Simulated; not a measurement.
## Simulated STM of Al(322)

Aim: Tersoff-Hamann images and vacuum spectra of Al(322).

Main program and level: unnamed code; plane-wave DFT, PBE-D3(BJ), built-in PAW, in the first sound run; inputs show where later runs differ.

### Step 1. The starting structure

The cell holds 19 atoms: 19 Al. Cell: a = 2.864 Å, b = 11.808 Å, c = 25.840 Å, α = 90.0°, β = 90.0°, γ = 90.0°. Vacuum lies along c.

### Step 2. Relaxation

The structure is relaxed first, because levels and dipoles at a surface follow the positions of the outer atoms.

The input, input.yaml:

```yaml
crystal:
  lattice:
    - [2.86378246, 0.0, 0.0]
    - [0.0, 11.80767759, 0.0]
    - [0.0, 0.0, 25.8404235326]
  atoms:
    - { symbol: Al, position: [0.5, 0.38235294, 0.3289419769] }
    - { symbol: Al, position: [0.0, 0.17647059, 0.3479484239] }
    - { symbol: Al, position: [0.5, 0.97058824, 0.3669548709] }
    - { symbol: Al, position: [0.0, 0.76470588, 0.3859613179] }
    - { symbol: Al, position: [0.5, 0.55882353, 0.4049677649] }
    - { symbol: Al, position: [0.0, 0.35294118, 0.4239742119] }
    - { symbol: Al, position: [0.5, 0.14705882, 0.442980659] }
    - { symbol: Al, position: [0.0, 0.94117647, 0.461987106] }
    - { symbol: Al, position: [0.5, 0.73529412, 0.480993553] }
    - { symbol: Al, position: [0.0, 0.52941176, 0.5] }
    - { symbol: Al, position: [0.5, 0.32352941, 0.519006447] }
    - { symbol: Al, position: [0.0, 0.11764706, 0.538012894] }
    - { symbol: Al, position: [0.5, 0.91176471, 0.557019341] }
    - { symbol: Al, position: [0.0, 0.70588235, 0.5760257881] }
    - { symbol: Al, position: [0.5, 0.5, 0.5950322351] }
    - { symbol: Al, position: [0.0, 0.29411765, 0.6140386821] }
    - { symbol: Al, position: [0.5, 0.08823529, 0.6330451291] }
    - { symbol: Al, position: [0.0, 0.88235294, 0.6520515761] }
    - { symbol: Al, position: [0.5, 0.67647059, 0.6710580231] }
kpoints:
  mp_grid: { grid: [10, 3, 1] }
hamiltonian:
  xc: pbe
  dispersion: d3bj
scf:
  occupations: { method: fermi_dirac, width: 0.1 }
  convergence: { dr2_threshold: 1.0e-08 }
efield:
  axis: 3
  dipole_correction: true
  ramp_position: 0.97
  ramp_width: 0.06
relax:
  f_tol: 0.015
  max_steps: 90
  constraints: [{ sites: [0, 1, 2, 3, 4, 5] }]
output:
  write_potential: true
  write_density: true
  volumetric_format: npy
```

Command:

```sh
dft run input.yaml --threads 2 --pin off --max-ram 3072MiB --backend cpu --events-out ev --progress --plain --runs-dir out
```

Numbers of over 12 decimals in the logs are rounded to 6 here.

Output:

```text
Engine: dft, aarch64-unknown-linux-gnu
Pseudopotentials: kind: paw
Pseudopotential: Al, paw, valence charge 3, recommended cutoff 420 eV (normal), Al.paw
Functional definition: PBE
  parameter kappa = 0.804
  parameter beta = 0.066725
  exchange = pbe_x(kappa = kappa, mu = beta*pi^2/3)
  correlation = pbe_c(beta = beta)
Crystal: 19 atoms, lattice volume = 873.784 Å³
Basis set: ecut = 420 eV, 17077 PW (Γ), exchange–correlation on 40×160×360 points (8 copies of the dense FFT grid, shifted against one another)
Bands: 48, of which v1, the nominal top of the filled ones, is band 29 counted from 1 (28 counted from 0)
Symmetry: 2 space group operations
k-points: 12 of 30 (time reversal used)
Non-local potential: Al, projectors of the file, l = 0: 2, l = 1: 2, l = 2: 1
PAW form: soft (Blöchl's): semilocal exchange-correlation on the pseudo side does not see the compensation charge
PAW one-centre angular grid: Al, 110 points (default); XC on 64 Gauss nodes
Initial density: superposition of atomic densities (neutral atoms: chi_scale 0, normalization atom), corrected by the library's trained network
Initial wavefunctions: pseudopotential atomic-orbital guess
Functional: x = pbe(κ = 0.804, μ = 0.219515), c = pbe(β = 0.066725)
SCF iter   1: F=—  HF=-10213.530035 eV  |F-HF|=—  |Δ(HF+E_count)|=         —  Δρ=1.13e-3  dr2=7.47e-2  ethr=1.77e-3  p=0.000 e·Å  D=2.93e-11 V/Å  ΔV_dip=-0.00 eV  dr2_dipole=1.02e-8  V_vac-E_F(+/−)=3.99/3.99 eV  ⟨swp⟩=13.5  Hψ=3945  notcnv=0  defer=5
efield: sawtooth ramp at fractional position 0.9700 (set: `efield.ramp_position`, or a place that a band, a saddle search or an elastic batch's reference lends), width 0.0600; the density the first Hamiltonian is built on has a dipole p = 0.000 e·Å; the dipole correction subtracts the counter field D = 2.93e-11 V/Å, which shifts the + side's vacuum level by -0.00 eV against the − side's; the planar-averaged density in the ramp window peaks in size at 1.5e-6 e/Å³
preconditioner: auto → LDOS  [metal: Δε(μ)=0.039 eV  Ē_g=6.278 eV  σ=0.100 eV  W_gap=0.10  n_scr=72 (ndim 8)  ℏωp=9.5 eV  f_vac=0.523  D(μ)=8.06/eV (n_scr^D=42)  β→1.0]
SCF iter   2: F=—  HF=-10213.527951 eV  |F-HF|=—  |Δ(HF+E_count)|=   2.08e-3  Δρ=3.11e-4  dr2=1.97e-3  ethr=1.31e-4  p=0.000 e·Å  D=1.93e-6 V/Å  ΔV_dip=-0.00 eV  dr2_dipole=3.47e-9  V_vac-E_F(+/−)=4.10/4.10 eV  ⟨swp⟩=2.3  Hψ=980  notcnv=0  defer=26
SCF iter   3: F=—  HF=-10213.528128 eV  |F-HF|=—  |Δ(HF+E_count)|=   1.78e-4  Δρ=1.08e-4  dr2=4.33e-4  ethr=3.46e-6  p=-0.000 e·Å  D=-6.53e-7 V/Å  ΔV_dip=0.00 eV  dr2_dipole=2.00e-9  V_vac-E_F(+/−)=4.10/4.10 eV  ⟨swp⟩=2.4  Hψ=1004  notcnv=0  defer=26
SCF iter   4: F=—  HF=-10213.528107 eV  |F-HF|=—  |Δ(HF+E_count)|=   2.19e-5  Δρ=2.57e-5  dr2=2.74e-5  ethr=7.60e-7  p=0.000 e·Å  D=4.26e-7 V/Å  ΔV_dip=-0.00 eV  dr2_dipole=6.55e-11  V_vac-E_F(+/−)=4.10/4.10 eV  ⟨swp⟩=2.9  Hψ=972  notcnv=0  defer=26
SCF iter   5: F=—  HF=-10213.528593 eV  |F-HF|=—  |Δ(HF+E_count)|=   4.86e-4  Δρ=6.70e-6  dr2=1.16e-6  ethr=4.80e-8  p=0.000 e·Å  D=8.16e-8 V/Å  ΔV_dip=-0.00 eV  dr2_dipole=1.62e-10  V_vac-E_F(+/−)=4.10/4.10 eV  ⟨swp⟩=2.7  Hψ=970  notcnv=0  defer=26
SCF iter   6: F=—  HF=-10213.528574 eV  |F-HF|=—  |Δ(HF+E_count)|=   1.85e-5  Δρ=1.60e-6  dr2=5.50e-8  ethr=2.03e-9  p=0.000 e·Å  D=1.46e-7 V/Å  ΔV_dip=-0.00 eV  dr2_dipole=9.47e-11  V_vac-E_F(+/−)=4.10/4.10 eV  ⟨swp⟩=2.5  Hψ=974  notcnv=0  defer=26
SCF iter   7: F=-10213.528574 eV  HF=-10213.528574 eV  |F-HF|=9.96e-9  |Δ(HF+E_count)|=   7.87e-8  Δρ=3.98e-7  dr2=3.35e-9  ethr=1.75e-11  p=0.000 e·Å  D=6.34e-8 V/Å  ΔV_dip=-0.00 eV  dr2_dipole=2.99e-14  V_vac-E_F(+/−)=4.10/4.10 eV  ⟨swp⟩=10.6  Hψ=3979  notcnv=0
SCF 1 converged in 7 iterations: F = -10213.528574 eV  dr2 = 3.35e-9
  greatest PAW one-centre occupation: 0.489 electrons in one spin orbital (limit 2), on the Al atom at site 18 (counted from 0), in its partial waves of l = 0
relax step   1: F+E_penalty+E_count = -10213.52857444 eV  Δ(F+E_penalty+E_count) = +0.000e0 eV  max|allowed force component| = 2.347e-1 eV/Å  Δτ_max = 0.0000 Å  (7 SCF iters, accepted)
Initial density: handed on by an earlier stage of this run
Initial wavefunctions: those handed on with the density
iter 1 solved again at ethr=4.41e-4 eV; its pass at ethr=3.10e-3 eV (dr2=2.51e-1 eV) is discarded
SCF iter   1: F=—  HF=-10213.626510 eV  |F-HF|=—  |Δ(HF+E_count)|=         —  Δρ=2.19e-3  dr2=2.73e-1  ethr=4.41e-4  p=0.000 e·Å  D=6.41e-8 V/Å  ΔV_dip=-0.00 eV  dr2_dipole=1.66e-2  V_vac-E_F(+/−)=4.12/4.12 eV  ⟨swp⟩=1.2  Hψ=2488  notcnv=0  defer=23
efield: sawtooth ramp at fractional position 0.9700 (set: `efield.ramp_position`, or a place that a band, a saddle search or an elastic batch's reference lends), width 0.0600; the density the first Hamiltonian is built on has a dipole p = 0.000 e·Å; the dipole correction subtracts the counter field D = 6.41e-8 V/Å, which shifts the + side's vacuum level by -0.00 eV against the − side's; the planar-averaged density in the ramp window peaks in size at 4.5e-8 e/Å³
preconditioner: auto → LDOS  [metal: Δε(μ)=0.107 eV  Ē_g=6.344 eV  σ=0.100 eV  W_gap=0.26  n_scr=72 (ndim 8)  ℏωp=9.5 eV  f_vac=0.529  D(μ)=7.67/eV (n_scr^D=38)  β→1.0]
SCF iter   2: F=—  HF=-10213.599736 eV  |F-HF|=—  |Δ(HF+E_count)|=   2.68e-2  Δρ=6.80e-4  dr2=1.64e-2  ethr=4.41e-4  p=0.004 e·Å  D=8.83e-4 V/Å  ΔV_dip=-0.02 eV  dr2_dipole=8.48e-4  V_vac-E_F(+/−)=4.07/4.09 eV  ⟨swp⟩=2.6  Hψ=841  notcnv=0  defer=23
SCF iter   3: F=—  HF=-10213.598845 eV  |F-HF|=—  |Δ(HF+E_count)|=   8.91e-4  Δρ=1.97e-4  dr2=2.10e-3  ethr=2.87e-5  p=0.000 e·Å  D=3.16e-5 V/Å  ΔV_dip=-0.00 eV  dr2_dipole=6.54e-6  V_vac-E_F(+/−)=4.09/4.09 eV  ⟨swp⟩=2.3  Hψ=953  notcnv=0  defer=23
SCF iter   4: F=—  HF=-10213.598655 eV  |F-HF|=—  |Δ(HF+E_count)|=   1.91e-4  Δρ=4.40e-5  dr2=1.14e-4  ethr=3.68e-6  p=0.001 e·Å  D=1.27e-4 V/Å  ΔV_dip=-0.00 eV  dr2_dipole=1.99e-6  V_vac-E_F(+/−)=4.09/4.09 eV  ⟨swp⟩=2.3  Hψ=877  notcnv=0  defer=23
SCF iter   5: F=—  HF=-10213.598657 eV  |F-HF|=—  |Δ(HF+E_count)|=   2.64e-6  Δρ=1.34e-5  dr2=4.55e-6  ethr=2.01e-7  p=0.000 e·Å  D=7.93e-5 V/Å  ΔV_dip=-0.00 eV  dr2_dipole=1.50e-7  V_vac-E_F(+/−)=4.09/4.09 eV  ⟨swp⟩=2.6  Hψ=899  notcnv=0  defer=24
SCF iter   6: F=—  HF=-10213.599117 eV  |F-HF|=—  |Δ(HF+E_count)|=   4.60e-4  Δρ=3.28e-6  dr2=1.74e-7  ethr=7.99e-9  p=0.000 e·Å  D=5.50e-5 V/Å  ΔV_dip=-0.00 eV  dr2_dipole=1.46e-10  V_vac-E_F(+/−)=4.09/4.09 eV  ⟨swp⟩=2.3  Hψ=987  notcnv=0  defer=25
[...]
SCF 3 converged in 7 iterations: F = -10213.604587 eV  dr2 = 1.02e-9
relax step   3: F+E_penalty+E_count = -10213.60458695 eV  Δ(F+E_penalty+E_count) = -5.470e-3 eV  max|allowed force component| = 2.080e-2 eV/Å  Δτ_max = 0.0382 Å  (7 SCF iters, accepted)
SCF iter   1: F=—  HF=-10213.604530 eV  |F-HF|=—  |Δ(HF+E_count)|=         —  Δρ=1.81e-4  dr2=1.06e-3  ethr=3.00e-5  p=0.001 e·Å  D=2.92e-4 V/Å  ΔV_dip=-0.01 eV  dr2_dipole=1.81e-4  V_vac-E_F(+/−)=4.08/4.09 eV  ⟨swp⟩=2.0  Hψ=1309  notcnv=0  defer=25
efield: sawtooth ramp at fractional position 0.9700 (set: `efield.ramp_position`, or a place that a band, a saddle search or an elastic batch's reference lends), width 0.0600; the density the first Hamiltonian is built on has a dipole p = 0.001 e·Å; the dipole correction subtracts the counter field D = 2.92e-4 V/Å, which shifts the + side's vacuum level by -0.01 eV against the − side's; the planar-averaged density in the ramp window peaks in size at 6.2e-8 e/Å³
preconditioner: auto → LDOS  [metal: Δε(μ)=0.075 eV  Ē_g=6.334 eV  σ=0.100 eV  W_gap=0.19  n_scr=72 (ndim 8)  ℏωp=9.5 eV  f_vac=0.529  D(μ)=7.81/eV (n_scr^D=38)  β→1.0]
SCF iter   2: F=—  HF=-10213.604397 eV  |F-HF|=—  |Δ(HF+E_count)|=   1.33e-4  Δρ=3.67e-5  dr2=3.42e-5  ethr=1.86e-6  p=0.001 e·Å  D=2.83e-4 V/Å  ΔV_dip=-0.01 eV  dr2_dipole=3.00e-6  V_vac-E_F(+/−)=4.08/4.09 eV  ⟨swp⟩=2.6  Hψ=953  notcnv=0  defer=25
SCF iter   3: F=—  HF=-10213.604932 eV  |F-HF|=—  |Δ(HF+E_count)|=   5.35e-4  Δρ=1.43e-5  dr2=7.13e-6  ethr=6.00e-8  p=0.001 e·Å  D=3.00e-4 V/Å  ΔV_dip=-0.01 eV  dr2_dipole=1.18e-8  V_vac-E_F(+/−)=4.08/4.09 eV  ⟨swp⟩=2.1  Hψ=854  notcnv=0  defer=25
SCF iter   4: F=—  HF=-10213.604913 eV  |F-HF|=—  |Δ(HF+E_count)|=   1.86e-5  Δρ=3.98e-6  dr2=4.92e-7  ethr=1.25e-8  p=0.001 e·Å  D=3.04e-4 V/Å  ΔV_dip=-0.01 eV  dr2_dipole=5.86e-9  V_vac-E_F(+/−)=4.08/4.09 eV  ⟨swp⟩=2.5  Hψ=958  notcnv=0  defer=25
SCF iter   5: F=—  HF=-10213.604913 eV  |F-HF|=—  |Δ(HF+E_count)|=   3.64e-7  Δρ=1.25e-6  dr2=4.61e-8  ethr=8.63e-10  p=0.001 e·Å  D=3.08e-4 V/Å  ΔV_dip=-0.01 eV  dr2_dipole=4.26e-10  V_vac-E_F(+/−)=4.08/4.09 eV  ⟨swp⟩=2.8  Hψ=925  notcnv=0  defer=25
SCF iter   6: F=-10213.604913 eV  HF=-10213.604913 eV  |F-HF|=7.03e-9  |Δ(HF+E_count)|=   7.39e-8  Δρ=2.32e-7  dr2=1.45e-9  ethr=1.75e-11  p=0.001 e·Å  D=3.10e-4 V/Å  ΔV_dip=-0.01 eV  dr2_dipole=4.64e-12  V_vac-E_F(+/−)=4.08/4.09 eV  ⟨swp⟩=10.2  Hψ=3731  notcnv=0
SCF 4 converged in 6 iterations: F = -10213.604913 eV  dr2 = 1.45e-9
relax step   4: F+E_penalty+E_count = -10213.60491339 eV  Δ(F+E_penalty+E_count) = -3.264e-4 eV  max|allowed force component| = 3.192e-3 eV/Å  Δτ_max = 0.0122 Å  (6 SCF iters, accepted)
NSCF: frozen V_eff on 12 k-points
the band table was solved once a step of the walk had ended and its energy, with any forces and stress, was formed, with the checks that follow a solve (4012 applications of the Hamiltonian). They found nothing against the state; the energy, forces and stress were not computed again (output.eigenvalues in the input reference)
WARN: The input density's exchange-correlation potential varies sharply where the density is thin. Do not read a vacuum level from v_tot or v_xc, or from such a field of the output density. On a cell that repeats whose density bears no net charge and no dipole along the vacuum's axis use v_es (v_loc + v_h of the components); under efield.dipole_correction with no amplitude use v_es + v_field, which holds any external [...]
SCF converged after 6 iterations
Free energy (F): -10213.604913 eV
Harris-Foulkes:  -10213.604913 eV  (|F-HF|=7.03e-9)
Internal energy: -10213.344442 eV  (E = F + TS)
E sigma→0 (E₀):  -10213.474678 eV
Entropy (-TS):   -0.260472 eV (-13.709 meV/atom)
Fermi energy:    0.281774 eV
Dipole field:    D = 0.000311 V/Å  (p = 0.001503 e·Å, saw-weighted, corrected)
Work function:   Φ+ = 4.0804 eV   Φ− = 4.0885 eV
Levels:          The Fermi level and band energies are counted from a zero that moves with the ramp; work functions are not
--- Per-component energies (eV) ---
  E_band       = -222.282365
  E_kinetic    = 415.841795
  E_local      = -15153.347929  (includes V_loc(G=0)·N_el)
  E_nonlocal   = 199.484918
  E_hartree    = 7460.755391
  E_xc         = -744.754131
  E_vxc        = -536.329556  (∫ρ·V_xc dr)
  E_paw        = -8879.148582  (= ΣΔE_a)
  E_vpaw       = -69.444901  (= ΣTr[D̂ρ^β])
  E_aug_tail   = -0.000041  (compensation charges beyond the density's cutoff)
  E_efield     = 0.000000  (sawtooth field / dipole correction)
  E_vefield    = 0.001045  (∫n·V_field dr)
  E_ewald      = 6492.614595
  E_disp       = -4.790457  (pairwise vdW)
  E_smearing   = -0.260472  (= −TS)
  E_closure    = 0.000000  (closes the sum)
  Σ components = -10213.604913   (vs F -10213.604913, Δ=0.00e0)
--- Forces (eV/Å), atoms counted from 1 ---
  atom   1  Al     0.00000000    -0.02041837     0.22765812
  atom   2  Al     0.00000000     0.02791079     0.10184435
  atom   3  Al     0.00000000     0.01120537    -0.03555670
  atom   4  Al     0.00000000    -0.02472341    -0.03546748
  atom   5  Al     0.00000000     0.06367645    -0.23759952
  atom   6  Al     0.00000000    -0.05063065    -0.02680613
  atom   7  Al     0.00000000     0.00119371     0.00319180
  atom   8  Al     0.00000000    -0.00005848     0.00083934
  atom   9  Al     0.00000000     0.00018164     0.00180016
  atom  10  Al     0.00000000    -0.00142260    -0.00072080
  atom  11  Al     0.00000000    -0.00205221     0.00137429
  atom  12  Al     0.00000000     0.00089424     0.00007630
  atom  13  Al     0.00000000    -0.00216734    -0.00168908
  atom  14  Al     0.00000000    -0.00108756    -0.00055938
  atom  15  Al     0.00000000    -0.00004224    -0.00091442
  atom  16  Al     0.00000000    -0.00097964     0.00114425
  atom  17  Al     0.00000000    -0.00137592    -0.00042196
  atom  18  Al     0.00000000    -0.00007540     0.00071255
  atom  19  Al     0.00000000    -0.00002482     0.00108887
  max |Σ_I F_I| component: 5.45e-6 eV/Å
--- Band table (eV; the first three rows and the last of 12) ---
  k-point 0: bands = [... 25 lower, -0.4807, -0.2736, -0.0891, 0.1761, 0.4449, 1.2608, 1.3989, 1.5837, ... 15 higher]
  k-point 1: bands = [... 25 lower, -0.2290, 0.0301, 0.3169, 0.7055, 0.7781, 1.0963, 1.4274, 1.9519, ... 15 higher]
  k-point 2: bands = [... 25 lower, -0.3157, -0.1101, 0.0757, 0.3414, 0.6075, 1.4036, 1.5308, 1.7301, ... 15 higher]
  k-point 11: bands = [... 25 lower, -0.6534, -0.5535, -0.4480, -0.1261, 0.0128, 0.3093, 0.4159, 0.4838, ... 15 higher]
--- Relaxed structure (4 steps of the walk, 4 accepted, 0 SCFs on fresh bases) ---
  F+E_penalty+E_count = -10213.60491339 eV   max|allowed force component| = 3.192e-3 eV/Å
  atoms:
    - { symbol: Al, position: [0.5, 0.38235294, 0.3289419769] }
    - { symbol: Al, position: [0.0, 0.17647059, 0.3479484239] }
    - { symbol: Al, position: [0.5, 0.970588, 0.3669548709] }
    - { symbol: Al, position: [0.0, 0.76470588, 0.3859613179] }
    - { symbol: Al, position: [0.5, 0.55882353, 0.404968] }
    - { symbol: Al, position: [0.0, 0.35294118, 0.423974] }
    - { symbol: Al, position: [0.5, 0.147505, 0.441980] }
    - { symbol: Al, position: [0.0, 0.940158, 0.460479] }
    - { symbol: Al, position: [0.5, 0.732721, 0.479308] }
    - { symbol: Al, position: [0.0, 0.525176, 0.499868] }
    - { symbol: Al, position: [0.5, 0.321186, 0.516805] }
    - { symbol: Al, position: [0.0, 0.115871, 0.534225] }
    - { symbol: Al, position: [0.5, 0.908834, 0.551787] }
    - { symbol: Al, position: [0.0, 0.701392, 0.570358] }
    - { symbol: Al, position: [0.5, 0.491364, 0.596431] }
    - { symbol: Al, position: [0.0, 0.287216, 0.611172] }
    - { symbol: Al, position: [0.5, 0.083549, 0.628371] }
    - { symbol: Al, position: [0.0, 0.879124, 0.644341] }
    - { symbol: Al, position: [0.5, 0.676265, 0.662833] }
```

The job ended after 2.1 min (2 threads of Arm Neoverse V1, shared host; peak memory 1 GiB).

Relaxation path:

```
step  energy less that of the first step (eV)  largest force component (eV/Å)
   1                                   0.0000                          0.2347
   2                                  -0.0705                          0.1087
   3                                  -0.0760                          0.0208
   4                                  -0.0763                          0.0032
```

The run keeps the 2 symmetry operations that it works with, so distortions that break them were not tested.

The atoms that moved most (Å):

```csv
atom,dx,dy,dz,length
Al19,0.000,-0.002,-0.213,0.213
Al18,0.000,-0.038,-0.199,0.203
Al14,0.000,-0.053,-0.146,0.156
Al13,0.000,-0.035,-0.135,0.140
Al17,0.000,-0.055,-0.121,0.133
Al16,0.000,-0.081,-0.074,0.110
Al15,0.000,-0.102,0.036,0.108
Al12,0.000,-0.021,-0.098,0.100
```

Numbers from this step:

```
energy at zero smearing   : -10213.4747 eV
work function, upper face : 4.080 eV
dipole along the normal   : 0.001503 e·Å
```

The relaxation took 4 steps and lowered the energy by 0.076 eV; the largest force on the free atoms ends at 0.0032 eV/Å.

The work function of the upper face is 4.08 eV.

(Part 1 of 4 ends here.)

[Logs are printed without paths, hosts, clocks, repeated set-up lines and the standing remarks that a program may print on its own settings, such as how far it seeks lower states.]

[Hosts, paths, dates, database ids (printed as entryN), source tags and the programs' standing remarks are cut or masked in the printed files.]
